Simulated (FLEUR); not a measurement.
# Fe2As: parallel and opposed starts

Aim: find out whether Fe2As carries moments, and which collinear order costs least.

Calculated with FLEUR MaX-R8.1; PBEsol; all-electron FLAPW, Dirac cores, scalar-relativistic bands.

The database entry behind the starting cell is an old determination (1935), so it need not match the best structure at ambient conditions.

### 1. Set-up

It takes space group P4/nmm (No. 129, tetragonal). The conventional cell has a = 3.627 Å, b = 3.627 Å, c = 5.973 Å, α = 90.00°, β = 90.00°, γ = 90.00°. Fe has 4 As at 2.41 Å and 8 Fe at 2.56 to 2.68 Å nearest. Nearest to Fe lie 5 As at 2.42 to 2.59 Å and 4 Fe at 2.68 Å. Nearest to As lie 9 Fe at 2.41 to 2.59 Å. Farther neighbours are not listed.

Structure file:

```xyz
6
Lattice="3.6270 0.0000 0.0000 0.0000 3.6270 0.0000 0.0000 0.0000 5.9730" Properties=species:S:1:pos:R:3 pbc="T T T"
Fe    0.0000    0.0000    0.0000
Fe    1.8135    1.8135    0.0000
Fe    0.0000    1.8135    1.9711
Fe    1.8135    0.0000    4.0019
As    0.0000    1.8135    4.3902
As    1.8135    0.0000    1.5828
```

### 2. Run 1 (ferro ++++)

The parallel start comes first: it shows whether parallel moments hold.

inpgen writes inp.xml from crystal.txt; cutoffs, mixing, functional, smearing and local orbitals are then set in the file. The k list default-1 (kpts.xml, not shown) is a Γ-centred 8×8×8 mesh; where the ranks do not divide the number of points, some are split in two of half the weight.

Input file inp.xml:

```
<?xml version="1.0" encoding="UTF-8" standalone="no"?>
<fleurInput fleurInputVersion="0.39">
   <comment>
      Fe2As
   </comment>
   <calculationSetup>
      <cutoffs Kmax="3.69" Gmax="11.1" GmaxXC="11.1" numbands="0"/>
      <scfLoop itmax="90" minDistance="0.00002" maxIterBroyd="15" imix="Anderson" alpha="0.05" precondParam="0.0" spinf="2.0" sdNocoIR="T"/>
      <coreElectrons ctail="T" frcor="F" kcrel="0" coretail_lmax="0"/>
      <xcFunctional name="PBEs" relativisticCorrections="F"/>
      <magnetism jspins="2"/>
      <soc l_soc="F" theta="0.0" phi="0.0" spav="F"/>
      <expertModes spex="0" secvar="F"/>
      <geometryOptimization l_f="F" forcealpha="1.0" forcemix="BFGS" epsdisp="0.00001" epsforce="0.00001"/>
      <ldaU l_linMix="F" mixParam="0.05" spinf="1.0"/>
   </calculationSetup>
   <cell>
      <bzIntegration valenceElectrons="94.0" mode="hist" fermiSmearingEnergy="0.00293995">
         <kPointListSelection listName="default-1"/>
         <xi:include xmlns:xi="http://www.w3.org/2001/XInclude" href="kpts.xml"> </xi:include>
      </bzIntegration>
      <xi:include xmlns:xi="http://www.w3.org/2001/XInclude" href="sym.xml"> </xi:include>
      <bulkLattice scale="1.0">
         <bravaisMatrix>
            <row-1>    6.8540366539241990     0.0000000000000000     0.0000000000000000</row-1>
            <row-2>    0.0000000000000000     6.8540366539241990     0.0000000000000000</row-2>
            <row-3>    0.0000000000000000     0.0000000000000000    11.2873341422357996</row-3>
         </bravaisMatrix>
      </bulkLattice>
   </cell>
   <atomSpecies>
      <species name="Iron (Fe) 2.801" element="Fe" atomicNumber="26">
         <mtSphere radius="2.22" gridPoints="735" logIncrement="0.017"/>
         <atomicCutoffs lmax="8" lnonsphr="6"/>
         <electronConfig flipSpins="F">
            <coreConfig>(1s1/2) (2s1/2) (2p1/2) (2p3/2)</coreConfig>
            <valenceConfig>(3s1/2) (3p1/2) (3p3/2) (4s1/2) (3d3/2) (3d5/2)</valenceConfig>
            <stateOccupation state="(3d3/2)" spinUp="1.4005" spinDown="0.9995"/>
            <stateOccupation state="(3d5/2)" spinUp="3.0" spinDown="0.6"/>
         </electronConfig>
         <energyParameters s="4" p="4" d="3" f="4"/>
         <lo type="SCLO" l="0" n="3" eDeriv="0"/>
         <lo type="SCLO" l="1" n="3" eDeriv="0"/>
      </species>
      <species name="Arsenic (As)" element="As" atomicNumber="33">
         <mtSphere radius="2.22" gridPoints="735" logIncrement="0.017"/>
         <atomicCutoffs lmax="8" lnonsphr="6"/>
         <electronConfig flipSpins="F">
            <coreConfig>(1s1/2) (2s1/2) (2p1/2) (2p3/2) (3s1/2) (3p1/2) (3p3/2)</coreConfig>
            <valenceConfig>(4s1/2) (3d3/2) (3d5/2) (4p1/2) (4p3/2)</valenceConfig>
            <stateOccupation state="(4p1/2)" spinUp="0.500000" spinDown="0.500000"/>
            <stateOccupation state="(4p3/2)" spinUp="1.000000" spinDown="1.000000"/>
         </electronConfig>
         <energyParameters s="4" p="4" d="3" f="4"/>
      </species>
   </atomSpecies>
   <atomGroups>
      <atomGroup species="Iron (Fe) 2.801">
         <relPos label="                   1">-1.000/4.000 -1.000/4.000 .0000000000</relPos>
         <relPos label="                   2">1.000/4.000 1.000/4.000 .0000000000</relPos>
         <force calculate="T" relaxXYZ="TTT"/>
      </atomGroup>
      <atomGroup species="Iron (Fe) 2.801">
         <relPos label="                   3">-1.000/4.000 1.000/4.000 .3300000000</relPos>
         <relPos label="                   4">1.000/4.000 -1.000/4.000 -.3300000000</relPos>
         <force calculate="T" relaxXYZ="TTT"/>
      </atomGroup>
      <atomGroup species="Arsenic (As)">
         <relPos label="                   5">-1.000/4.000 1.000/4.000 -.2650000000</relPos>
         <relPos label="                   6">1.000/4.000 -1.000/4.000 .2650000000</relPos>
         <force calculate="T" relaxXYZ="TTT"/>
      </atomGroup>
   </atomGroups>
   <output dos="F" band="F" slice="F">
      <bandDOS minEnergy="-.5*Htr" maxEnergy="0.5*Htr" sigma="0.015" storeEVData="T"/>
      <plotting iplot="0" polar="F">
         <plot TwoD="T" vec1="  1.0  0.0  0.0" vec2="  0.0  1.0  0.0" vec3="  0.0  0.0  1.0" zero="  0.0  0.0  0.0" file="plot"/>
      </plotting>
      <moessbauerParams electricFieldGradient="F" isomerShift="F" coreHyperfine="F" valenceHyperfine="F"/>
   </output>
</fleurInput>
```

Input file crystal.txt:

```
Fe2As
&input film=F cartesian=F /
3.62700000000  0.00000000000  0.00000000000
0.00000000000  3.62700000000  0.00000000000
0.00000000000  0.00000000000  5.97300000000
1.8897261246
1.0 1.0 1.0

6
26 0.00000000000  0.00000000000  0.00000000000 : 2.801
26 0.50000000000  0.50000000000  0.00000000000 : 2.801
26 0.00000000000  0.50000000000  0.33000000000 : 2.801
26 0.50000000000  0.00000000000  0.67000000000 : 2.801
33 0.00000000000  0.50000000000  0.73500000000
33 0.50000000000  0.00000000000  0.26500000000

&kpt div1=8 div2=8 div3=8 gamma=T /
```

Launch:

```console
OMP_NUM_THREADS=1 inpgen -f crystal.txt > inpgen.log  # inp.xml is then edited as shown
OMP_NUM_THREADS=1 mpirun -n 4 fleur_MPI > fleur.log
```

Output:

```text
Welcome to FLEUR        (www.flapw.de)
      MaX-Release 8.1          (www.max-centre.eu)

 ========== k-point set info ==========
 Selected k-point list: default-1
 k-point list type: mesh
 0 x 0 x 0
 Number of k points: 76

 ------------Calculation Setup---------------------------
 Number of MPI-tasks      :            4
 Number of PE/node        :            4
 Number of OMP-threads    :            1
 k-points in parallel     :            4
 pe's per k-point         :            1
 No of k-point loops      :           19
 Eigenvalue solver        :       lapack
 Number of basis functions:          520
 Approximate size of matrices (H+S) per k-point:         0.004 GB
 --------------------------------------------------------
 Iteration:     1   Distance:      25.78327869 me/bohr^3
 Iteration:     2   Distance:      22.72215402 me/bohr^3
 Iteration:     3   Distance:      12.32388954 me/bohr^3
 Iteration:     4   Distance:      10.05140559 me/bohr^3
 Iteration:     5   Distance:       7.85289416 me/bohr^3
 Iteration:     6   Distance:       4.47919685 me/bohr^3
 Iteration:     7   Distance:       4.22243325 me/bohr^3
 Iteration:     8   Distance:       3.76054742 me/bohr^3
 Iteration:     9   Distance:       3.77132955 me/bohr^3
 Iteration:    10   Distance:       3.09729554 me/bohr^3
[... 20 iterations left out ...]
 Iteration:    31   Distance:       0.00373284 me/bohr^3
 Iteration:    32   Distance:       0.00300206 me/bohr^3
 Iteration:    33   Distance:       0.00148786 me/bohr^3
 Iteration:    34   Distance:       0.00068431 me/bohr^3
 Iteration:    35   Distance:       0.00060695 me/bohr^3
 Iteration:    36   Distance:       0.00045066 me/bohr^3
 Iteration:    37   Distance:       0.00014936 me/bohr^3
 Iteration:    38   Distance:       0.00008872 me/bohr^3
 Iteration:    39   Distance:       0.00002016 me/bohr^3
 Iteration:    40   Distance:       0.00001636 me/bohr^3

 ********************************************************************
 Run finished successfully
 Stop message:
   all done
 ********************************************************************

--- out.xml (last complete iteration) ---
<iteration numberForCurrentRun="   40" overallNumber="   40">
         [... left out ...]
         <bandgap value="0.0007741634" units="eV"/>
         <sumValenceSingleParticleEnergies value="-68.1962516028" units="Htr"/>
         <FermiEnergy value="0.3906382056" units="Htr"/>
         <valenceDensity>
            <mtCharges spin="1">
               <mtCharge atomType="1" total="7.9462658" s="1.1471718" p="3.1678175" d="3.6164150" f="0.0120365"/>
               <mtCharge atomType="2" total="8.4992351" s="1.1355746" p="3.1193510" d="4.2351000" f="0.0077120"/>
               <mtCharge atomType="3" total="6.5291563" s="0.6349356" p="0.8604555" d="5.0152385" f="0.0144604"/>
            </mtCharges>
            <mtCharges spin="2">
               <mtCharge atomType="1" total="6.9255023" s="1.1472407" p="3.1721004" d="2.5919658" f="0.0117404"/>
               <mtCharge atomType="2" total="6.1132286" s="1.1186702" p="3.1131968" d="1.8722433" f="0.0076743"/>
               <mtCharge atomType="3" total="6.5807911" s="0.6260416" p="0.9256523" d="5.0142101" f="0.0120243"/>
            </mtCharges>
            <spinDependentCharge spin="1" total="50.3237227" interstitial="4.3744083" mtSpheres="45.9493144"/>
            <spinDependentCharge spin="2" total="43.6762773" interstitial="4.4372333" mtSpheres="39.2390440"/>
            <totalCharge value="94.0000000000"/>
         </valenceDensity>
         [... left out ...]
         <allElectronCharges>
            <spinDependentCharge spin="1" total="88.3237227" interstitial="4.3748223" mtSpheres="83.9489004"/>
            <spinDependentCharge spin="2" total="81.6762773" interstitial="4.4376487" mtSpheres="77.2386285"/>
            <totalCharge value="169.9999999852"/>
         </allElectronCharges>
         <magneticMomentsInMTSpheres units="muBohr">
            <globalMagMoment atomType="1" vec="0.00000   0.00000   1.02076"/>
            <localMagMoment atomType="1" vec="0.00000   0.00000   1.02076"/>
            <globalMagMoment atomType="2" vec="0.00000   0.00000   2.38601"/>
            <localMagMoment atomType="2" vec="0.00000   0.00000   2.38601"/>
            <globalMagMoment atomType="3" vec="0.00000   0.00000  -0.05163"/>
            <localMagMoment atomType="3" vec="0.00000   0.00000  -0.05163"/>
         </magneticMomentsInMTSpheres>
         <moessbauerParams unitsHFF="kG" unitsIS="e/bohr^3" unitsEFG="Htr/bohr^2">
         </moessbauerParams>
         <totalEnergy value="    -9605.5313930168" units="Htr">
            <sumOfEigenvalues value="    -5534.5710155054">
               <coreElectrons value="-5466.3747639026"/>
               <valenceElectrons value="-68.1962516028"/>
            </sumOfEigenvalues>
            <densityCoulombPotentialIntegral value="-14807.0875764556"/>
            <densityEffectivePotentialIntegral value="-15309.9990578136"/>
            <chargeDenXCDenIntegral value="-383.6935458103"/>
            <FockExchangeEnergyValence value="0.0000000000"/>
            <FockExchangeEnergyCore value="0.0000000000"/>
            <atomTypeDependentContributions atomType="1">
               <electronNucleiInteractionDifferentMTs value="3039.0727086197"/>
               <MadelungTerm value="-21.3827450819"/>
            </atomTypeDependentContributions>
            <atomTypeDependentContributions atomType="2">
               <electronNucleiInteractionDifferentMTs value="3035.7225174691"/>
               <MadelungTerm value="-24.4940488185"/>
            </atomTypeDependentContributions>
            <atomTypeDependentContributions atomType="3">
               <electronNucleiInteractionDifferentMTs value="5436.5860609616"/>
               <MadelungTerm value="-36.4640203361"/>
            </atomTypeDependentContributions>
            <tkbTimesEntropy value="0.0049666221"/>
            <freeEnergy value="-9605.5363596389"/>
            <extrapolationTo0K value="-9605.5338763278"/>
         </totalEnergy>
         <densityConvergence units="me/bohr^3">
            <chargeDensity spin="1" distance="0.0000082687"/>
            <chargeDensity spin="2" distance="0.0000133458"/>
            <overallChargeDensity distance="0.0000150121"/>
            <spinDensity distance="0.0000163586"/>
         </densityConvergence>
      </iteration>
```

Run time: 82 s. Hardware: 4 MPI ranks of AMD EPYC 9R45, shared host; peak memory 0.33 GiB.

Spin moment in the muffin-tin sphere by atom:

| atom | spin moment in the muffin-tin sphere (μB) |
| --- | --- |
| Fe1 | 1.02 |
| Fe2 | 1.02 |
| Fe3 | 2.39 |
| Fe4 | 2.39 |
| As5 | -0.05 |
| As6 | -0.05 |

Read from the output:

- free energy: -261379.9600 eV
- program's band gap on this mesh (in a metal only a level spacing): 7.74e-4 eV
- magnetization: 6.647 μB
- final state: ferromagnetic, with opposed induced moments

After 40 cycles the largest moment stands at 2.39 μB.

### 3. Start 2: antiferro ++--

Reversing part of the moments tests the sign of the couplings between them.

inp.xml, as its differences from that of step 2:

```diff
@@ -44,2 +44,15 @@
       </species>
+      <species name="Iron (Fe) -2.801" element="Fe" atomicNumber="26">
+         <mtSphere radius="2.22" gridPoints="735" logIncrement="0.017"/>
+         <atomicCutoffs lmax="8" lnonsphr="6"/>
+         <electronConfig flipSpins="F">
+            <coreConfig>(1s1/2) (2s1/2) (2p1/2) (2p3/2)</coreConfig>
+            <valenceConfig>(3s1/2) (3p1/2) (3p3/2) (4s1/2) (3d3/2) (3d5/2)</valenceConfig>
+            <stateOccupation state="(3d3/2)" spinUp="0.9995" spinDown="1.4005"/>
+            <stateOccupation state="(3d5/2)" spinUp="0.6" spinDown="3.0"/>
+         </electronConfig>
+         <energyParameters s="4" p="4" d="3" f="4"/>
+         <lo type="SCLO" l="0" n="3" eDeriv="0"/>
+         <lo type="SCLO" l="1" n="3" eDeriv="0"/>
+      </species>
       <species name="Arsenic (As)" element="As" atomicNumber="33">
@@ -62,3 +75,3 @@
       </atomGroup>
-      <atomGroup species="Iron (Fe) 2.801">
+      <atomGroup species="Iron (Fe) -2.801">
          <relPos label="                   3">-1.000/4.000 1.000/4.000 .3300000000</relPos>
```

crystal.txt, as its differences from that of step 2:

```diff
@@ -11,4 +11,4 @@
 26 0.50000000000  0.50000000000  0.00000000000 : 2.801
-26 0.00000000000  0.50000000000  0.33000000000 : 2.801
-26 0.50000000000  0.00000000000  0.67000000000 : 2.801
+26 0.00000000000  0.50000000000  0.33000000000 : -2.801
+26 0.50000000000  0.00000000000  0.67000000000 : -2.801
 33 0.00000000000  0.50000000000  0.73500000000
```

Output:

```text
[banner, memory and clock lines left out]
Welcome to FLEUR        (www.flapw.de)
      MaX-Release 8.1          (www.max-centre.eu)

 ========== k-point set info ==========
 Selected k-point list: default-1
 k-point list type: mesh
 0 x 0 x 0
 Number of k points: 76

 ------------Calculation Setup---------------------------
 Number of PE/node        :            4
 Number of OMP-threads    :            1
 k-points in parallel     :            4
 pe's per k-point         :            1
 No of k-point loops      :           19
 Eigenvalue solver        :       lapack
 Number of basis functions:          520
 Approximate size of matrices (H+S) per k-point:         0.004 GB
 Iteration:     1   Distance:      28.90125655 me/bohr^3
 Iteration:     2   Distance:      24.00676394 me/bohr^3
 Iteration:     3   Distance:      11.98770783 me/bohr^3
 Iteration:     4   Distance:      10.86297174 me/bohr^3
 Iteration:     5   Distance:       7.77043304 me/bohr^3
 Iteration:     6   Distance:       5.91629850 me/bohr^3
 Iteration:     7   Distance:       4.52507335 me/bohr^3
 Iteration:     8   Distance:       4.64358907 me/bohr^3
 Iteration:     9   Distance:       4.05451080 me/bohr^3
 Iteration:    10   Distance:       4.57501345 me/bohr^3
[... 65 iterations left out ...]
 Iteration:    76   Distance:       0.00581840 me/bohr^3
 Iteration:    77   Distance:       0.00212708 me/bohr^3
 Iteration:    78   Distance:       0.00121324 me/bohr^3
 Iteration:    79   Distance:       0.00109470 me/bohr^3
 Iteration:    80   Distance:       0.00061172 me/bohr^3
 Iteration:    81   Distance:       0.00023146 me/bohr^3
 Iteration:    82   Distance:       0.00008175 me/bohr^3
 Iteration:    83   Distance:       0.00008725 me/bohr^3
 Iteration:    84   Distance:       0.00003774 me/bohr^3
 Iteration:    85   Distance:       0.00001175 me/bohr^3

 ********************************************************************
 Run finished successfully
 Stop message:
   all done
 ********************************************************************

--- out.xml (last complete iteration) ---
<iteration numberForCurrentRun="   85" overallNumber="   85">
         [... left out ...]
         <bandgap value="0.0007741461" units="eV"/>
         <sumValenceSingleParticleEnergies value="-68.1962522934" units="Htr"/>
         <FermiEnergy value="0.3906382157" units="Htr"/>
         <valenceDensity>
            <mtCharges spin="1">
               <mtCharge atomType="1" total="6.9255023" s="1.1472407" p="3.1721004" d="2.5919658" f="0.0117404"/>
               <mtCharge atomType="2" total="6.1132284" s="1.1186702" p="3.1131968" d="1.8722431" f="0.0076743"/>
               <mtCharge atomType="3" total="6.5807911" s="0.6260416" p="0.9256523" d="5.0142101" f="0.0120243"/>
            </mtCharges>
            <mtCharges spin="2">
               <mtCharge atomType="1" total="7.9462656" s="1.1471718" p="3.1678176" d="3.6164148" f="0.0120365"/>
               <mtCharge atomType="2" total="8.4992354" s="1.1355747" p="3.1193510" d="4.2351003" f="0.0077120"/>
               <mtCharge atomType="3" total="6.5291563" s="0.6349356" p="0.8604556" d="5.0152385" f="0.0144604"/>
            </mtCharges>
            <spinDependentCharge spin="1" total="43.6762769" interstitial="4.4372332" mtSpheres="39.2390436"/>
            <spinDependentCharge spin="2" total="50.3237231" interstitial="4.3744085" mtSpheres="45.9493147"/>
            <totalCharge value="94.0000000000"/>
         </valenceDensity>
         [... left out ...]
         <magneticMomentsInMTSpheres units="muBohr">
            <globalMagMoment atomType="1" vec="0.00000   0.00000  -1.02076"/>
            <localMagMoment atomType="1" vec="0.00000   0.00000  -1.02076"/>
            <globalMagMoment atomType="2" vec="0.00000   0.00000  -2.38601"/>
            <localMagMoment atomType="2" vec="0.00000   0.00000  -2.38601"/>
            <globalMagMoment atomType="3" vec="0.00000   0.00000   0.05163"/>
            <localMagMoment atomType="3" vec="0.00000   0.00000   0.05163"/>
         </magneticMomentsInMTSpheres>
         [... left out ...]
         <totalEnergy value="    -9605.5313930180" units="Htr">
            <sumOfEigenvalues value="    -5534.5710185580">
               <coreElectrons value="-5466.3747662646"/>
               <valenceElectrons value="-68.1962522934"/>
            </sumOfEigenvalues>
            <densityCoulombPotentialIntegral value="-14807.0875765025"/>
            <densityEffectivePotentialIntegral value="-15309.9990577243"/>
            <chargeDenXCDenIntegral value="-383.6935457078"/>
            <FockExchangeEnergyValence value="0.0000000000"/>
            <FockExchangeEnergyCore value="0.0000000000"/>
         [... left out ...]
            <tkbTimesEntropy value="0.0049666214"/>
            <freeEnergy value="-9605.5363596394"/>
            <extrapolationTo0K value="-9605.5338763287"/>
         </totalEnergy>
         <densityConvergence units="me/bohr^3">
            <chargeDensity spin="1" distance="0.0000094954"/>
            <chargeDensity spin="2" distance="0.0000053081"/>
            <overallChargeDensity distance="0.0000117465"/>
            <spinDensity distance="0.0000099347"/>
         </densityConvergence>
      </iteration>
```

Run time: 2.8 min. Hardware: 4 MPI ranks; peak memory 0.35 GiB; 11 min of CPU time.

Spin moment in the muffin-tin sphere by atom:

| atom | spin moment in the muffin-tin sphere (μB) |
| --- | --- |
| Fe1 | -1.02 |
| Fe2 | -1.02 |
| Fe3 | -2.39 |
| Fe4 | -2.39 |
| As5 | 0.05 |
| As6 | 0.05 |

Read from the output:

```
free energy                                                       : -261379.9600 eV
program's band gap on this mesh (in a metal only a level spacing) : 7.74e-4 eV
magnetization                                                     : -6.647 μB
final state                                                       : ferromagnetic, with opposed induced moments
```

The typed pattern was not kept: a seeded moment turned or collapsed.

It lies level with the first start, and its largest moment is 2.39 μB against 2.39 μB.

(Continued in part 2 of 2.)

[Logs and program files are shortened in this print: banners, set-up blocks, solver, clock and traceback lines can be left out without a mark of their own.]

[Logs are printed without paths, hosts, clocks, repeated set-up lines and the standing remarks that a program may print on its own settings, such as how far it seeks lower states.]

[Hosts, paths, dates, database ids (printed as entryN), source tags and the programs' standing remarks are cut or masked in the printed files.]

[Where a cell is said to come from a database of computed structures, the database is the Materials Project.]
